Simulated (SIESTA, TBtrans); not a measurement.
# 1,3-benzenedithiolate between adatoms on two Al(111) faces, 3 x 3 cell: electron transport

A study of how the conductance of 1,3-benzenedithiolate between adatoms on two Al(111) faces, 3 x 3 cell changes with the level of theory. The current runs along the third cell vector; the first and last atoms are layers of the leads.

Main program and level: SIESTA 5.4.2 and TBtrans 5.4.2; PBE, numerical atomic orbitals (DZP), PseudoDojo norm-conserving files converted to PSML; other levels are named step by step, in the first sound run; inputs show where later runs differ.

## (1) The structure

The cell holds 86 atoms: 74 Al, 2 S, 4 H and 6 C. Cell: a = 8.570 Å, b = 8.570 Å, c = 27.693 Å, α = 90.0°, β = 90.0°, γ = 60.0°. Regions: left electrode layer, 27 atoms (27 Al); scattering region, 32 atoms (20 Al, 2 S, 4 H and 6 C); right electrode layer, 27 atoms (27 Al). The structure's axis is c.

Structure file:

```cif
data_structure
_symmetry_space_group_name_H-M 'P 1'
_symmetry_Int_Tables_number 1
_cell_length_a 8.5701
_cell_length_b 8.5701
_cell_length_c 27.6935
_cell_angle_alpha 90.000
_cell_angle_beta 90.000
_cell_angle_gamma 60.000
_cell_volume 1761.50
loop_
_atom_site_label
_atom_site_type_symbol
_atom_site_fract_x
_atom_site_fract_y
_atom_site_fract_z
_atom_site_occupancy
Al1 Al 0.00000 0.00000 0.04211 1
Al2 Al 0.00000 0.33333 0.04211 1
Al3 Al 0.00000 0.66667 0.04211 1
Al4 Al 0.33333 0.00000 0.04211 1
Al5 Al 0.33333 0.33333 0.04211 1
Al6 Al 0.33333 0.66667 0.04211 1
Al7 Al 0.66667 0.00000 0.04211 1
Al8 Al 0.66667 0.33333 0.04211 1
Al9 Al 0.66667 0.66667 0.04211 1
Al10 Al 0.11111 0.11111 0.12634 1
Al11 Al 0.11111 0.44444 0.12634 1
Al12 Al 0.11111 0.77778 0.12634 1
Al13 Al 0.44444 0.11111 0.12634 1
Al14 Al 0.44444 0.44444 0.12634 1
Al15 Al 0.44444 0.77778 0.12634 1
Al16 Al 0.77778 0.11111 0.12634 1
Al17 Al 0.77778 0.44444 0.12634 1
Al18 Al 0.77778 0.77778 0.12634 1
Al19 Al 0.22222 0.22222 0.21056 1
Al20 Al 0.22222 0.55556 0.21056 1
Al21 Al 0.22222 0.88889 0.21056 1
Al22 Al 0.55556 0.22222 0.21056 1
Al23 Al 0.55556 0.55556 0.21056 1
Al24 Al 0.55556 0.88889 0.21056 1
Al25 Al 0.88889 0.22222 0.21056 1
Al26 Al 0.88889 0.55556 0.21056 1
Al27 Al 0.88889 0.88889 0.21056 1
Al28 Al 0.33333 0.33333 0.28637 1
S29 S 0.29125 0.58975 0.31599 1
H30 H 0.48176 0.78017 0.33837 1
C31 C 0.35171 0.64714 0.37197 1
C32 C 0.44506 0.74203 0.37215 1
H33 H 0.22905 0.52950 0.41577 1
C34 C 0.30429 0.60068 0.41577 1
C35 C 0.49179 0.78933 0.41577 1
H36 H 0.56416 0.86343 0.41578 1
C37 C 0.44506 0.74204 0.45940 1
C38 C 0.35171 0.64715 0.45958 1
H39 H 0.48176 0.78018 0.49318 1
S40 S 0.29125 0.58975 0.51556 1
Al41 Al 0.33333 0.33333 0.54518 1
Al42 Al 0.11111 0.11111 0.62099 1
Al43 Al 0.11111 0.44444 0.62099 1
Al44 Al 0.11111 0.77778 0.62099 1
Al45 Al 0.44444 0.11111 0.62099 1
Al46 Al 0.44444 0.44444 0.62099 1
Al47 Al 0.44444 0.77778 0.62099 1
Al48 Al 0.77778 0.11111 0.62099 1
Al49 Al 0.77778 0.44444 0.62099 1
Al50 Al 0.77778 0.77778 0.62099 1
Al51 Al 0.22222 0.22222 0.70521 1
Al52 Al 0.22222 0.55556 0.70521 1
Al53 Al 0.22222 0.88889 0.70521 1
Al54 Al 0.55556 0.22222 0.70521 1
Al55 Al 0.55556 0.55556 0.70521 1
Al56 Al 0.55556 0.88889 0.70521 1
Al57 Al 0.88889 0.22222 0.70521 1
Al58 Al 0.88889 0.55556 0.70521 1
Al59 Al 0.88889 0.88889 0.70521 1
Al60 Al 0.00000 0.00000 0.78944 1
Al61 Al 0.00000 0.33333 0.78944 1
Al62 Al 0.00000 0.66667 0.78944 1
Al63 Al 0.33333 0.00000 0.78944 1
Al64 Al 0.33333 0.33333 0.78944 1
Al65 Al 0.33333 0.66667 0.78944 1
Al66 Al 0.66667 0.00000 0.78944 1
Al67 Al 0.66667 0.33333 0.78944 1
Al68 Al 0.66667 0.66667 0.78944 1
Al69 Al 0.11111 0.11111 0.87366 1
Al70 Al 0.11111 0.44444 0.87366 1
Al71 Al 0.11111 0.77778 0.87366 1
Al72 Al 0.44444 0.11111 0.87366 1
Al73 Al 0.44444 0.44444 0.87366 1
Al74 Al 0.44444 0.77778 0.87366 1
Al75 Al 0.77778 0.11111 0.87366 1
Al76 Al 0.77778 0.44444 0.87366 1
Al77 Al 0.77778 0.77778 0.87366 1
Al78 Al 0.22222 0.22222 0.95789 1
Al79 Al 0.22222 0.55556 0.95789 1
Al80 Al 0.22222 0.88889 0.95789 1
Al81 Al 0.55556 0.22222 0.95789 1
Al82 Al 0.55556 0.55556 0.95789 1
Al83 Al 0.55556 0.88889 0.95789 1
Al84 Al 0.88889 0.22222 0.95789 1
Al85 Al 0.88889 0.55556 0.95789 1
Al86 Al 0.88889 0.88889 0.95789 1
```

## (2) The electrode

First the electrode alone: a periodic run of one principal layer, saved for the self-energies. Its Fermi level is the reference for all that follows.

Contents of ELEC.fdf:

```
SystemLabel ELEC
NumberOfAtoms 27
NumberOfSpecies 4
%block ChemicalSpeciesLabel
  1 13 Al
  2 16 S
  3 1 H
  4 6 C
%endblock ChemicalSpeciesLabel
LatticeConstant 1.0 Ang
%block LatticeVectors
  8.570134 0.000000 0.000000
  4.285067 7.421954 0.000000
  0.000000 0.000000 6.997485
%endblock LatticeVectors
AtomicCoordinatesFormat Ang
%block AtomicCoordinatesAndAtomicSpecies
  0.000000 0.000000 1.166248 1
  1.428356 2.473985 1.166248 1
  2.856711 4.947969 1.166248 1
  2.856711 0.000000 1.166248 1
  4.285067 2.473985 1.166248 1
  5.713423 4.947969 1.166248 1
  5.713423 0.000000 1.166248 1
  7.141778 2.473985 1.166248 1
  8.570134 4.947969 1.166248 1
  1.428356 0.824662 3.498743 1
  2.856711 3.298646 3.498743 1
  4.285067 5.772631 3.498743 1
  4.285067 0.824662 3.498743 1
  5.713423 3.298646 3.498743 1
  7.141778 5.772631 3.498743 1
  7.141778 0.824662 3.498743 1
  8.570134 3.298646 3.498743 1
  9.998490 5.772631 3.498743 1
  2.856711 1.649323 5.831238 1
  4.285067 4.123308 5.831238 1
  5.713423 6.597292 5.831238 1
  5.713423 1.649323 5.831238 1
  7.141778 4.123308 5.831238 1
  8.570134 6.597292 5.831238 1
  8.570134 1.649323 5.831238 1
  9.998490 4.123308 5.831238 1
  11.426846 6.597292 5.831238 1
%endblock AtomicCoordinatesAndAtomicSpecies
XC.Functional GGA
XC.Authors PBE
PAO.BasisSize DZP
PAO.EnergyShift 0.01 Ry
PAO.SplitNorm 0.15
Mesh.Cutoff 250 Ry
ElectronicTemperature 300 K
Spin non-polarized
MaxSCFIterations 200
SCF.MustConverge true
SCF.DM.Tolerance 0.0001
SCF.H.Tolerance 0.001 eV
SCF.Mixer.Method Pulay
SCF.Mixer.Weight 0.05
SCF.Mixer.History 10
WriteMullikenPop 1
%block kgrid.MonkhorstPack
  4 0 0 0.0
  0 4 0 0.0
  0 0 14 0.0
%endblock kgrid.MonkhorstPack
Diag.ParallelOverK true
TS.HS.Save true
TS.DE.Save true
```

Command:

```
> OMP_NUM_THREADS=1 mpirun -n 4 siesta ELEC.fdf > dzp.lead.out
```

The log of the run:

```text
[set-up: chosen lines alone; mixer, timer, moment and ruler lines and repeats of a warning are left out throughout]
                           *  WELCOME TO SIESTA  *
reinit: Reading from file ELEC.fdf
reinit: System Label: ELEC
%block PAO.Basis                 # Define Basis set
# WARNING: This information might be incomplete!
Al                    2                    # Species label, number of l-shells
 n=3   0   2                         # n, l, Nzeta
   6.130      4.449
   1.000      1.000
 n=3   1   2 P   1                   # n, l, Nzeta, Polarization, NzetaPol
   7.969      5.883
   1.000      1.000
S                     2                    # Species label, number of l-shells
 n=3   0   2                         # n, l, Nzeta
   4.449      3.085
   1.000      1.000
 n=3   1   2 P   1                   # n, l, Nzeta, Polarization, NzetaPol
   5.501      3.851
   1.000      1.000
H                     1                    # Species label, number of l-shells
 n=1   0   2 P   1                   # n, l, Nzeta, Polarization, NzetaPol
   5.233      3.529
   1.000      1.000
C                     2                    # Species label, number of l-shells
 n=2   0   2                         # n, l, Nzeta
   4.484      3.048
   1.000      1.000
 n=2   1   2 P   1                   # n, l, Nzeta, Polarization, NzetaPol
   5.436      3.692
   1.000      1.000
%endblock PAO.Basis
siesta: System type = bulk
initatomlists: Number of atoms, orbitals, and projectors:     27   351   486
redata: Spin configuration                          = none
redata: Mesh Cutoff                                 =   250.0000 Ry
redata: Max. number of SCF Iter                     =      200
Total number of electrons:    81.000000
siesta: k-grid: Number of k-points = 124
Attempting to read DM from file... Failed...
InitMesh: MESH = 72 x 72 x 72 = 373248
InitMesh: Mesh cutoff (required, used) =   250.000   260.094 Ry
[...]
iscf     Eharris(eV)        E_KS(eV)     FreeEng(eV)     dDmax    Ef(eV) dHmax(eV)
   scf:    1    -1623.557224    -1700.601497    -1700.622582  1.646963 -4.659080  0.067453
   scf:    2    -1700.607585    -1700.604543    -1700.625588  0.001815 -4.660932  0.063900
   scf:    3    -1700.657862    -1700.631832    -1700.652139  0.031137 -4.695074  0.000674
   scf:    4    -1700.631819    -1700.631825    -1700.652141  0.000165 -4.694970  0.000379
   scf:    5    -1700.631820    -1700.631823    -1700.652142  0.000047 -4.695110  0.000053
SCF Convergence by DM+H criterion
max |DM_out - DM_in|         :     0.0000470320
max |H_out - H_in|      (eV) :     0.0000531692
SCF cycle converged after 5 iterations
[...]
siesta: E_KS(eV) =            -1700.6318
[...]
Max    0.000020    constrained
[...]
siesta: Final energy (eV):
siesta:  Band Struct. =    -738.589939
siesta:       Kinetic =     623.698105
siesta:       Hartree =       2.572968
siesta:         Edftu =       0.000000
siesta:       Eso     =       0.000000
siesta:    Ext. field =       0.000000
siesta:         Exch. =    -678.905535
siesta:         Corr. =    -116.845313
siesta:     Bulk bias =       0.000000
siesta:   Exch.-corr. =    -795.750847
siesta:  Ion-electron =    -570.476854
siesta:       Ion-ion =    -960.675194
siesta:       Ekinion =       0.000000
siesta: D3 dispersion =       0.000000
siesta:         Total =   -1700.631823
siesta:         Fermi =      -4.695110
[...]
WARNING: BASIS_ENTHALPY and BASIS_HARRIS_ENTHALPY files are deprecated. They will be removed in future releases.
[...]
Mulliken Atomic Populations:
Atom #   charge [q] valence [e]  Species
     1     0.000001    2.999999  Al
     2    -0.000001    3.000001  Al
     3    -0.000001    3.000001  Al
     4     0.000002    2.999998  Al
     5    -0.000000    3.000000  Al
     6    -0.000001    3.000001  Al
     7     0.000002    2.999998  Al
     8    -0.000001    3.000001  Al
     9     0.000000    3.000000  Al
    10     0.000000    3.000000  Al
    11    -0.000001    3.000001  Al
    12     0.000000    3.000000  Al
    13     0.000001    2.999999  Al
    14    -0.000001    3.000001  Al
    15     0.000000    3.000000  Al
    16     0.000001    2.999999  Al
    17    -0.000001    3.000001  Al
    18     0.000001    2.999999  Al
    19     0.000000    3.000000  Al
    20    -0.000002    3.000002  Al
    21    -0.000000    3.000000  Al
    22     0.000000    3.000000  Al
    23    -0.000001    3.000001  Al
    24     0.000002    2.999998  Al
    25     0.000000    3.000000  Al
    26    -0.000001    3.000001  Al
    27     0.000000    3.000000  Al
--------------------
 Total    -0.000000
[...]
Job completed
Job completed
```

The job ended after 63 s (4 MPI ranks of Arm Neoverse V1, shared host; peak memory 1.5 GiB).

This step gave:

```yaml
free_energy: -1700.6521 eV
fermi_energy: -4.695 eV
orbitals: 351
largest_coupling_past_the_next_principal_layer: 1.08e-7 eV
```

SIESTA lists orbital radii in bohr. The longest on the lead's atoms, 7.97 bohr, is 4.22 Å, so two such orbitals overlap up to 8.43 Å; the nearest atoms of layers two apart are 9.47 Å apart. The projectors of the pseudopotentials let the Hamiltonian reach a little farther than the overlap.

A principal layer may touch only the next one. The stored Hamiltonian's elements past the next layer are 1.1e-7 eV at most, small enough to leave out.

## (3) Self-consistent junction, 0 V, case PBE, DZP

This step: PBE, numerical atomic orbitals (DZP), PseudoDojo norm-conserving files converted to PSML; periodic run of the junction (SIESTA 5.4.2).

The junction runs as a periodic cell, and its Hamiltonian is saved for the transmission.

Contents of DEV.fdf:

```
SystemLabel DEV
NumberOfAtoms 86
NumberOfSpecies 4
%block ChemicalSpeciesLabel
  1 13 Al
  2 16 S
  3 1 H
  4 6 C
%endblock ChemicalSpeciesLabel
LatticeConstant 1.0 Ang
%block LatticeVectors
  8.570134 0.000000 0.000000
  4.285067 7.421954 0.000000
  0.000000 0.000000 27.693466
%endblock LatticeVectors
AtomicCoordinatesFormat Ang
%block AtomicCoordinatesAndAtomicSpecies
  0.000000 0.000000 1.166248 1
  1.428356 2.473985 1.166248 1
  2.856711 4.947969 1.166248 1
  2.856711 0.000000 1.166248 1
  4.285067 2.473985 1.166248 1
  5.713423 4.947969 1.166248 1
  5.713423 0.000000 1.166248 1
  7.141778 2.473985 1.166248 1
  8.570134 4.947969 1.166248 1
  1.428356 0.824662 3.498743 1
  2.856711 3.298646 3.498743 1
  4.285067 5.772631 3.498743 1
  4.285067 0.824662 3.498743 1
  5.713423 3.298646 3.498743 1
  7.141778 5.772631 3.498743 1
  7.141778 0.824662 3.498743 1
  8.570134 3.298646 3.498743 1
  9.998490 5.772631 3.498743 1
  2.856711 1.649323 5.831238 1
  4.285067 4.123308 5.831238 1
  5.713423 6.597292 5.831238 1
  5.713423 1.649323 5.831238 1
  7.141778 4.123308 5.831238 1
  8.570134 6.597292 5.831238 1
  8.570134 1.649323 5.831238 1
  9.998490 4.123308 5.831238 1
  11.426846 6.597292 5.831238 1
  4.285067 2.473985 7.930483 1
  5.023196 4.377108 8.750912 2
  7.471847 5.790414 9.370769 3
  5.787265 4.803079 10.301162 4
  6.993896 5.507344 10.306069 4
  4.231939 3.929906 11.514229 3
  5.181806 4.458230 11.514235 4
  7.597039 5.858337 11.514250 4
  8.534802 6.408305 11.514256 3
  6.993877 5.507351 12.722423 4
  5.787246 4.803086 12.727315 4
  7.471813 5.790427 13.657729 3
  5.023154 4.377121 14.277556 2
  4.285067 2.473985 15.097993 1
  1.428356 0.824662 17.197238 1
  2.856711 3.298646 17.197238 1
  4.285067 5.772631 17.197238 1
  4.285067 0.824662 17.197238 1
  5.713423 3.298646 17.197238 1
  7.141778 5.772631 17.197238 1
  7.141778 0.824662 17.197238 1
  8.570134 3.298646 17.197238 1
  9.998490 5.772631 17.197238 1
  2.856711 1.649323 19.529733 1
  4.285067 4.123308 19.529733 1
  5.713423 6.597292 19.529733 1
  5.713423 1.649323 19.529733 1
  7.141778 4.123308 19.529733 1
  8.570134 6.597292 19.529733 1
  8.570134 1.649323 19.529733 1
  9.998490 4.123308 19.529733 1
  11.426846 6.597292 19.529733 1
  0.000000 0.000000 21.862228 1
  1.428356 2.473985 21.862228 1
  2.856711 4.947969 21.862228 1
  2.856711 0.000000 21.862228 1
  4.285067 2.473985 21.862228 1
  5.713423 4.947969 21.862228 1
  5.713423 0.000000 21.862228 1
  7.141778 2.473985 21.862228 1
  8.570134 4.947969 21.862228 1
  1.428356 0.824662 24.194724 1
  2.856711 3.298646 24.194724 1
  4.285067 5.772631 24.194724 1
  4.285067 0.824662 24.194724 1
  5.713423 3.298646 24.194724 1
  7.141778 5.772631 24.194724 1
  7.141778 0.824662 24.194724 1
  8.570134 3.298646 24.194724 1
  9.998490 5.772631 24.194724 1
  2.856711 1.649323 26.527219 1
  4.285067 4.123308 26.527219 1
  5.713423 6.597292 26.527219 1
  5.713423 1.649323 26.527219 1
  7.141778 4.123308 26.527219 1
  8.570134 6.597292 26.527219 1
  8.570134 1.649323 26.527219 1
  9.998490 4.123308 26.527219 1
  11.426846 6.597292 26.527219 1
%endblock AtomicCoordinatesAndAtomicSpecies
XC.Functional GGA
XC.Authors PBE
PAO.BasisSize DZP
PAO.EnergyShift 0.01 Ry
PAO.SplitNorm 0.15
Mesh.Cutoff 250 Ry
ElectronicTemperature 300 K
Spin non-polarized
MaxSCFIterations 200
SCF.MustConverge true
SCF.DM.Tolerance 0.0001
SCF.H.Tolerance 0.001 eV
SCF.Mixer.Method Pulay
SCF.Mixer.Weight 0.05
SCF.Mixer.History 10
WriteMullikenPop 1
%block kgrid.MonkhorstPack
  4 0 0 0.0
  0 4 0 0.0
  0 0 2 0.0
%endblock kgrid.MonkhorstPack
%block TS.Elecs
  Left
  Right
%endblock TS.Elecs
%block TS.Elec.Left
  HS ELEC.TSHS
  chemical-potential Left
  semi-inf-direction -A3
  electrode-position 1
  bulk false
  Eta 0.0001 eV
  Out-of-core true
  tbt.Out-of-core false
%endblock TS.Elec.Left
%block TS.Elec.Right
  HS ELEC.TSHS
  chemical-potential Right
  semi-inf-direction +A3
  electrode-position end -1
  bulk false
  Eta 0.0001 eV
  Out-of-core true
  tbt.Out-of-core false
%endblock TS.Elec.Right
%block TS.ChemPots
  Left
  Right
%endblock TS.ChemPots
%block TS.ChemPot.Left
  mu V/2
  contour.eq
    begin
      C-Left
      T-Left
    end
%endblock TS.ChemPot.Left
%block TS.Contour.C-Left
  part circle
  from -40.0 eV + V/2 to -10 kT + V/2
  points 25
  method g-legendre
%endblock TS.Contour.C-Left
%block TS.Contour.T-Left
  part tail
  from prev to inf
  points 10
  method g-fermi
%endblock TS.Contour.T-Left
%block TS.ChemPot.Right
  mu -V/2
  contour.eq
    begin
      C-Right
      T-Right
    end
%endblock TS.ChemPot.Right
%block TS.Contour.C-Right
  part circle
  from -40.0 eV - V/2 to -10 kT - V/2
  points 25
  method g-legendre
%endblock TS.Contour.C-Right
%block TS.Contour.T-Right
  part tail
  from prev to inf
  points 10
  method g-fermi
%endblock TS.Contour.T-Right
TS.Elecs.Neglect.Principal true
TS.Contours.Eq.Pole 2.5 eV
%block TS.Contours.nEq
  neq
%endblock TS.Contours.nEq
%block TS.Contour.nEq.neq
  part line
  from -|V|/2 - 5 kT to |V|/2 + 5 kT
  delta 0.02 eV
  method mid-rule
%endblock TS.Contour.nEq.neq
SaveElectrostaticPotential true
DM.UseSaveDM true
SolutionMethod diagon
TS.HS.Save true
```

Command:

```
> OMP_NUM_THREADS=1 mpirun -n 4 siesta DEV.fdf > dzp.scf0.out
```

The log of the run:

```text
[set-up: chosen lines alone; mixer, timer, moment and ruler lines and repeats of a warning are left out throughout]
                           *  WELCOME TO SIESTA  *
reinit: Reading from file DEV.fdf
reinit: System Label: DEV
# WARNING: This information might be incomplete!
siesta: System type = bulk
initatomlists: Number of atoms, orbitals, and projectors:     86  1086  1436
redata: Spin configuration                          = none
redata: Mesh Cutoff                                 =   250.0000 Ry
redata: Max. number of SCF Iter                     =      200
Total number of electrons:   262.000000
siesta: k-grid: Number of k-points = 23
Attempting to read DM from file... Failed...
InitMesh: MESH = 72 x 72 x 270 = 1399680
InitMesh: Mesh cutoff (required, used) =   250.000   260.094 Ry
[...]
iscf     Eharris(eV)        E_KS(eV)     FreeEng(eV)     dDmax    Ef(eV) dHmax(eV)
   scf:    1    -6061.291137    -6278.963502    -6279.027814  1.927462 -4.571714 10.058575
   scf:    2    -6200.910053    -6272.696538    -6272.781254  0.082896 -4.444833 14.489048
   scf:    3    -6294.593752    -6294.504978    -6294.573852  0.036490 -4.495037  5.018967
   scf:    4    -6294.924512    -6295.026959    -6295.096068  0.015804 -4.484173  5.147090
   scf:    5    -6295.973484    -6295.682059    -6295.751476  0.010147 -4.478780  4.761008
   scf:    6    -6297.092434    -6296.849792    -6296.924387  0.053459 -4.486222  0.572837
   scf:    7    -6296.698777    -6296.894523    -6296.969849  0.008093 -4.481012  1.145538
   scf:    8    -6296.908294    -6296.986256    -6297.060685  0.006850 -4.484454  0.465440
   scf:    9    -6297.002839    -6296.995355    -6297.069881  0.003190 -4.481367  0.479854
   scf:   10    -6297.019371    -6297.033802    -6297.109490  0.010640 -4.471924  0.238984
   scf:   11    -6297.036478    -6297.039839    -6297.115141  0.002287 -4.469584  0.139447
   scf:   12    -6297.044215    -6297.042697    -6297.118008  0.001304 -4.470906  0.058456
   scf:   13    -6297.043074    -6297.043000    -6297.118315  0.000567 -4.470882  0.077942
   scf:   14    -6297.044440    -6297.043885    -6297.119157  0.001127 -4.472066  0.010841
   scf:   15    -6297.044085    -6297.043988    -6297.119265  0.000384 -4.472237  0.008680
   scf:   16    -6297.044097    -6297.044045    -6297.119332  0.000337 -4.472411  0.005208
   scf:   17    -6297.044100    -6297.044073    -6297.119365  0.000229 -4.472512  0.003847
   scf:   18    -6297.044115    -6297.044095    -6297.119391  0.000265 -4.472649  0.003217
   scf:   19    -6297.044103    -6297.044099    -6297.119399  0.000134 -4.472712  0.001835
   scf:   20    -6297.044095    -6297.044098    -6297.119406  0.000198 -4.472732  0.002149
   scf:   21    -6297.044097    -6297.044097    -6297.119407  0.000029 -4.472746  0.002138
   scf:   22    -6297.044096    -6297.044097    -6297.119408  0.000070 -4.472814  0.001152
   scf:   23    -6297.044093    -6297.044095    -6297.119408  0.000023 -4.472854  0.000261
SCF Convergence by DM+H criterion
max |DM_out - DM_in|         :     0.0000226279
max |H_out - H_in|      (eV) :     0.0002610125
SCF cycle converged after 23 iterations
[...]
siesta: E_KS(eV) =            -6297.0441
[...]
Max    1.328540    constrained
[...]
siesta: Final energy (eV):
siesta:  Band Struct. =   -2447.362499
siesta:       Kinetic =    2618.120394
siesta:       Hartree =    6127.917045
siesta:         Edftu =       0.000000
siesta:       Eso     =       0.000000
siesta:    Ext. field =       0.000000
siesta:         Exch. =   -2359.242974
siesta:         Corr. =    -361.584440
siesta:     Bulk bias =       0.000000
siesta:   Exch.-corr. =   -2720.827414
siesta:  Ion-electron =  -14568.142289
siesta:       Ion-ion =    2245.888168
siesta:       Ekinion =       0.000000
siesta: D3 dispersion =       0.000000
siesta:         Total =   -6297.044095
siesta:         Fermi =      -4.472854
[...]
WARNING: BASIS_ENTHALPY and BASIS_HARRIS_ENTHALPY files are deprecated. They will be removed in future releases.
[...]
dhscf: Vacuum level (max, mean) =   -0.451165   -0.572024 eV
[...]
Job completed
Job completed
```

Run time: 16 min. Hardware: 4 MPI ranks; peak memory 2.4 GiB.

This step gave:

| Quantity | Value |
| --- | --- |
| free energy | -6297.1194 eV |
| Fermi energy | -4.473 eV |
| orbitals | 1086 |

This run is periodic; the leads' self-energies come in only at the next step. The largest force on an atom between the electrode layers is 1.4 eV/Å, so this geometry lies well off its minimum at this level.

[end of part 1 of 2]

[Logs are printed without paths, hosts, clocks, repeated set-up lines and the standing remarks that a program may print on its own settings, such as how far it seeks lower states.]

[Hosts, paths, dates, database ids (printed as entryN), source tags and the programs' standing remarks are cut or masked in the printed files.]

[The hand estimate by Mott's formula is printed only where it lies within 25 % of the full integral.]
